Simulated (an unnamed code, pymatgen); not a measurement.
# Indexing a powder pattern

The list is the powder pattern of one crystalline phase, taken with Fe Kα (mean) X-rays, λ = 1.93735 Å. Its formula is CdPb2.

The pattern is calculated, not measured: kinematic powder X-ray diffraction, neutral independent atoms without anomalous dispersion, Lorentz-polarisation factor of an unpolarised beam without monochromator (pymatgen; no thermal factor). In this Laue class inequivalent planes fall at the same angle; a line is named by one strong member, which may differ between radiations. Listed are lines of intensity 0.5 or more between 5° and 95°.

| 2θ (°) | d (Å) | I |
| --- | --- | --- |
| 19.905 | 5.6048 | 0.9 |
| 29.362 | 3.8222 | 4.3 |
| 35.728 | 3.1578 | 100.0 |
| 40.444 | 2.8024 | 2.3 |
| 50.759 | 2.2600 | 35.6 |
| 52.075 | 2.2068 | 34.6 |
| 60.911 | 1.9111 | 0.7 |
| 62.462 | 1.8683 | 6.2 |
| 64.759 | 1.8088 | 19.6 |
| 67.935 | 1.7337 | 3.5 |
| 70.496 | 1.6785 | 2.4 |
| 75.688 | 1.5789 | 11.7 |
| 84.215 | 1.4447 | 0.7 |
| 85.586 | 1.4259 | 16.9 |
| 87.647 | 1.3989 | 19.0 |
| 92.952 | 1.3359 | 1.4 |
| 94.836 | 1.3156 | 8.4 |

Q: What are the crystal system, the lattice parameters and the possible space groups?

The lines index on hexagonal axes, where 1/d² = 4(h² + hk + k²)/(3a²) + l²/c². Least squares over the listed lines gives 4/(3a²) = 0.068450 and 1/c² = 0.031833 Å⁻².

```
2θ (°)  1/d² obs  hkl  1/d² calc
19.905   0.03183  001    0.03183
29.362   0.06845  100    0.06845
35.728   0.10029  011    0.10028
40.444   0.12733  002    0.12733
50.759   0.19578  102    0.19578
52.075   0.20535  110    0.20535
60.911   0.27380  200    0.27380
62.462   0.28650  003    0.28650
64.759   0.30563  201    0.30563
67.935   0.33269  112    0.33268
70.496   0.35495  013    0.35495
75.688   0.40114  022    0.40113
84.215   0.47915  210    0.47915
85.586   0.49185  113    0.49185
87.647   0.51098  121    0.51099
92.952   0.56030  203    0.56030
94.836   0.57778  014    0.57778
```

Cell: a = 4.4135 Å, c = 5.6048 Å; volume 94.5 Å³.

In the true structure no condition holds for general hkl: the lattice is primitive. The space group sets no further condition on zones or rows. Absences alone leave P3, P-3, P312, P321, P3m1, P31m, P-31m, P-3m1, P6, P-6, P6/m, P622, P6mm, P-6m2, P-62m and P6/mmm; intensities must choose among them.

In the model, 1 formula unit of CdPb2 fills the cell, 31.5 Å³ a site, density 9.25 g/cm³.

The structure behind the pattern is CdPb2 in P-3m1 (no. 164):

| site | atom | x | y | z |
| --- | --- | --- | --- | --- |
| 2d | Pb | 1/3 | 2/3 | 0.3146 |
| 1a | Cd | 0 | 0 | 0 |

The structure is made up (other elements in a known structure type) and was relaxed with DFT (PBE) in that symmetry; it need not be stable.

What the underlying runs cost (CdPb2), all on 4 threads of Arm Neoverse V1, shared host:

| program | run | level | atoms | k-mesh | cutoff | wall time |
| --- | --- | --- | --- | --- | --- | --- |
| pymatgen | X-ray powder pattern | – | – | – | – | 1.8 s |
| unnamed code | cell relaxation | PBE | 3 | 7×7×5 | 420 eV | 11 s |

[Logs are printed without paths, hosts, clocks, repeated set-up lines and the standing remarks that a program may print on its own settings, such as how far it seeks lower states.]

[A formula made up here can match a known compound.]
